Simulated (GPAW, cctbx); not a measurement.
# How far are the atoms of KCoF3 from free atoms?

Question: by how much does bonding change the X-ray structure factors of KCoF3, and what does a routine refinement make of it?

The structure was built from the perovskite structure type, with a starting volume within about 10 % of a database entry's, and then relaxed; it need not be the stable form. All numbers below are calculated.

**1. Relax the structure**

The density hangs on the geometry, so cell and atoms are relaxed first, with the symmetry held. The cutoff is set higher than for the density because stress converges slowly with plane waves.

Settings: GPAW 26.7.0, PBE, 900 eV, 4×4×4 k-points, Fermi–Dirac width 0.05 eV, spin-polarised, BFGS to 0.03 eV/Å.

```text
cell
1.0
     4.256767555    0.000000000    0.000000000
     0.000000000    4.256767555    0.000000000
     0.000000000    0.000000000    4.256767555
K Co F
1 1 3
Direct
0.000000000 0.000000000 0.000000000
0.500000000 0.500000000 0.500000000
0.000000000 0.500000000 0.500000000
0.500000000 0.000000000 0.500000000
0.500000000 0.500000000 0.000000000
```

```console
$ OMP_NUM_THREADS=1 mpirun -n 4 gpaw python run.py > gpaw.log
```

```text
BFGS:    0      -25.678672        0.674345
BFGS:    1      -25.693902        0.646862
BFGS:    2      -25.824058        0.154726
BFGS:    3      -25.816012        0.026886
cell  4.0843 4.0843 4.0843  90.00 90.00 90.00
volume 68.133 A^3, largest force 0.000 eV/A, largest stress 0.32 GPa
```

After 3 steps the volume has changed by -11.7 % and the energy by -0.137 eV; the largest stress left is 0.32 GPa. It took 38 s on 4 cores of INTEL(R) XEON(R) PLATINUM 8581C CPU @ 2.10GHz (Emerald Rapids) (shared host), peak memory 1.1 GiB.

Relaxed structure: Pm-3m (no. 221), a = 4.0843 Å, b = 4.0843 Å, c = 4.0843 Å, α = 90.00°, β = 90.00°, γ = 90.00°.

| atom | mult. | x | y | z |
| --- | --- | --- | --- | --- |
| Co1 | 1 | 1/2 | 1/2 | 1/2 |
| K1 | 1 | 0 | 0 | 0 |
| F1 | 3 | 0 | 1/2 | 1/2 |

**2. The all-electron density**

X-rays see the whole electron density, so the PAW density is rebuilt with its core regions. Subtracting spherical free atoms from the same code cancels the cores and leaves the deformation density Δρ, the part due to bonding.

Settings: PBE, 550 eV, 5×5×5 k-points, Fermi–Dirac width 0.05 eV, spin-polarised; primitive cell of 5 atoms.

```console
$ OMP_NUM_THREADS=1 mpirun -n 4 gpaw python run.py > gpaw.log
```

```text
|iter:   1|       0s |  -25.911098 | -0.24 |       |  +2.0054|
|iter:   2|       0s |  -25.707556 | -1.89 | -1.03 |  +2.0527|
|iter:   3|       1s |  -25.378491 | -0.93 | -1.07 |  +2.5938|
...
|iter:   8|       3s |  -25.476958c| -6.07 | -3.51 |  +3.0007|
|iter:   9|       3s |  -25.476961c| -7.01 | -4.06c|  +3.0002|
|iter:  10|       4s |  -25.476961c| -7.63c| -4.52c|  +2.9999|
```

```text
grid (48, 48, 48)  electrons 73.000  moved by bonding 1.191 e
deformation density beyond 0.5 A of the nuclei: max 0.403, min -0.602 e/A^3
atom        x       y       z   Voronoi charge  moment
Co1    0.5000  0.5000  0.5000      0.222       2.64
K 2    0.0000  0.0000  0.0000      0.207      -0.00
F 3    0.0000  0.5000  0.5000     -0.143       0.08
F 4    0.5000  0.0000  0.5000     -0.143       0.08
F 5    0.5000  0.5000  0.0000     -0.143       0.08
mean inner potential of superposed free atoms 14.630 V
total magnetic moment 3.000 muB
```

Deformation density in a plane through the shortest contact of the Co atom at the origin, in 0.01 e/Å³ (clipped at ±99); x from -1.6 to 3.6 Å, y from 2.4 down to -2.4 Å:

```text
 -2  -1   2  11   .   .  12   3  -1  -2  -2  -2  -2   0   3  11
 -1   0   4  14   .   .  12   4   0  -2  -2  -2  -2   0   5  11
 -2  -1   2   8   2  -2  10   2  -1  -2  -2  -2  -2  -1   3  11
 -1  -2  -2   0   3   3   1  -2  -2  -1   0   0  -1  -2  -2   1
  3  -1  -4  -5 -12 -14  -5  -5  -2   2   5   4   2  -2  -5  -6
 11   3  -6   1   .   .   6  -6   2  11   .   .   9   0  -7  12
 -7   5 -11 -50   .   . -67 -14   3   2   .   .   8   2 -17 -93
 11   3  -6   1   .   .   6  -6   2  11   .   .   9   0  -7  12
  3  -1  -4  -5 -12 -14  -5  -5  -2   2   5   4   2  -2  -5  -6
 -1  -2  -2   0   3   3   1  -2  -2  -1   0   0  -1  -2  -2   1
 -2  -1   2   8   2  -2  10   2  -1  -2  -2  -2  -2  -1   3  11
 -1   0   4  14   .   .  12   4   0  -2  -2  -2  -2   0   5  11
 -2  -1   2  11   .   .  12   3  -1  -2  -2  -2  -2   0   3  11
```

Atoms in or within 0.15 Å of the plane: Co (0.0, 0.0), F (2.0, 0.0), F (0.0, 2.0), F (0.0, -2.0) Å. Dots mark points within about 0.45 Å of a nucleus; large values next to them are atomic features.

F gains most (-0.14 e) and Co loses most (+0.22 e); F is the most electronegative element, but the order of the others doesn't follow electronegativity. Such charges fall far short of formal ones, since overlapping free atoms already put density on their neighbours. Along the shortest contact from the Co atom at the map's origin, Co–F at 2.04 Å, Δρ is -0.04 e/Å³ at the midpoint and highest, +0.11, 1.41 Å from Co (points within 0.5 Å of a nucleus left out): density leaves the middle of this contact. At the midpoints of other shortest contacts it is -0.01 (K–F, 2.89 Å) and -0.03 (F–F, 2.89 Å) e/Å³. Point values carry grid noise of about 0.01 e/Å³. The cell's moment is 3.00 μB; the largest inside an atomic sphere is 2.64 μB. The run needed 10 iterations, 10 s.

**3. From the density to structure factors**

The Fourier components of Δρ, added to those of the free atoms, give the static X-ray structure factors; the Mott–Bethe relation turns them into the Fourier components V of the potential that fast electrons feel.

```text
static structure factors of the conventional cell: F in electrons, V (Mott-Bethe) in volts
   h  k  l      d  |F| table  |F| free   |F| DFT   change   |V| free  |V| DFT  change %
   0  1  0  4.0843    15.842    15.809    15.983    0.174     1.336    1.141    -14.6
   0  1  1  2.8880    29.421    29.423    29.227   -0.196     4.252    4.361      2.6
   1  1  1  2.3581    12.188    12.156    12.669    0.513     2.560    2.368     -7.5
   0  2  0  2.0421    49.771    49.549    50.093    0.544     6.579    6.427     -2.3
   0  2  1  1.8266    12.405    12.249    12.461    0.212     1.066    1.019     -4.5
   1  2  1  1.6674    23.640    23.580    23.659    0.079     2.510    2.495     -0.6
   0  2  2  1.4440    39.439    39.352    39.504    0.152     4.720    4.699     -0.5
   1  2  2  1.3614    10.168    10.091    10.215    0.125     0.862    0.846     -1.8
   0  3  0  1.3614    10.168    10.091    10.108    0.017     0.862    0.859     -0.2
   0  3  1  1.2916    20.406    20.386    20.394    0.008     1.864    1.864     -0.0
   1  3  1  1.2315     5.530     5.582     5.512   -0.070     1.369    1.376      0.5
   2  2  2  1.1790    33.295    33.303    33.365    0.062     3.712    3.707     -0.2
   0  3  2  1.1328     8.440     8.420     8.462    0.042     0.741    0.737     -0.5
   1  3  2  1.0916    18.294    18.285    18.329    0.045     1.500    1.497     -0.2
```

The largest X-ray change is +0.54 e on 020, 1.1 % of |F|. For electrons V goes as (Z − F)/g², so a change of F counts against Z − F, which is small at low angle and wherever the atoms' terms cancel: |V| of 010 moves by -14.6 % (1.34 to 1.14 V) against +1.1 % in |F|. The tabulated Hartree–Fock atoms differ from the free DFT atoms by up to 0.22 e, so the choice of reference atom matters too.

**4. What a spherical-atom refinement makes of it**

Routine crystallography fits spherical atoms. To see the bias, intensities are simulated from tabulated atoms plus the DFT change ΔF, so that bonding alone can misfit (4456 reflections of the full sphere, merged to the counts below, to 0.4 Å, 0.5 % proportional noise plus counting noise, assumed isotropic U as listed, Δρ smeared by the mean U) and refined with cctbx over different ranges.

```
                    range  data      R1  GooF  U Co1 (true 0.0047)  U K1 (true 0.0053)  U F1 (true 0.0065)  largest shift (Å)  Δρ max, min (e/Å³)
                 all data   150  0.0069  2.73               0.0047              0.0053              0.0065             0.0000         0.55, -0.63
 low resolution, d > 0.84    23  0.0051  4.04               0.0049              0.0058              0.0067             0.0000         0.09, -0.09
     high order, d < 0.75   118  0.0069  2.15               0.0047              0.0053              0.0064             0.0000         0.45, -0.65
occupancies free, d > 0.7    38  0.0048  3.10               0.0049              0.0056              0.0074             0.0000         0.12, -0.22
```

With all data GooF is 2.73, so the misfit of spherical atoms stands above the noise; the top residual peak lies 0.00 Å from Co and 2.04 Å from F, on the atom. No U is off by more than 3 s.u. at low resolution. Symmetry fixes every coordinate, so the shifts are zero by construction. With Co1 held at 1 and the scale free, the other occupancies refine to K1 0.999(0.004) and F1 1.019(0.005), on sites that are all full: they absorb part of the misfit, and only ratios to the fixed site mean anything.

**5. Answer**

Bonding moves 1.19 e in the primitive cell of KCoF3 and changes the structure factors of the conventional cell in the table above by at most 0.54 e (020, 1.1 %), and among reflections above 2 % of the strongest by up to 4.2 % (111). The shortest bond, Co–F, has Δρ = -0.04 e/Å³ at its midpoint, a depletion. With all data GooF is 2.73, so the misfit of spherical atoms stands above the noise. Limits: static density, frozen cores, no spin–orbit coupling; a ferromagnetic start is the only order tried, and the real ground state may be antiferromagnetic or insulating; no Hubbard U on Co.

[Outputs are excerpts: Python notices, other lines and further rows are left out; steps that failed or that the build refused (PBEsol, TPSS) are not shown.]

[Logs are printed without paths, hosts, clocks, repeated set-up lines and the standing remarks that a program may print on its own settings, such as how far it seeks lower states.]
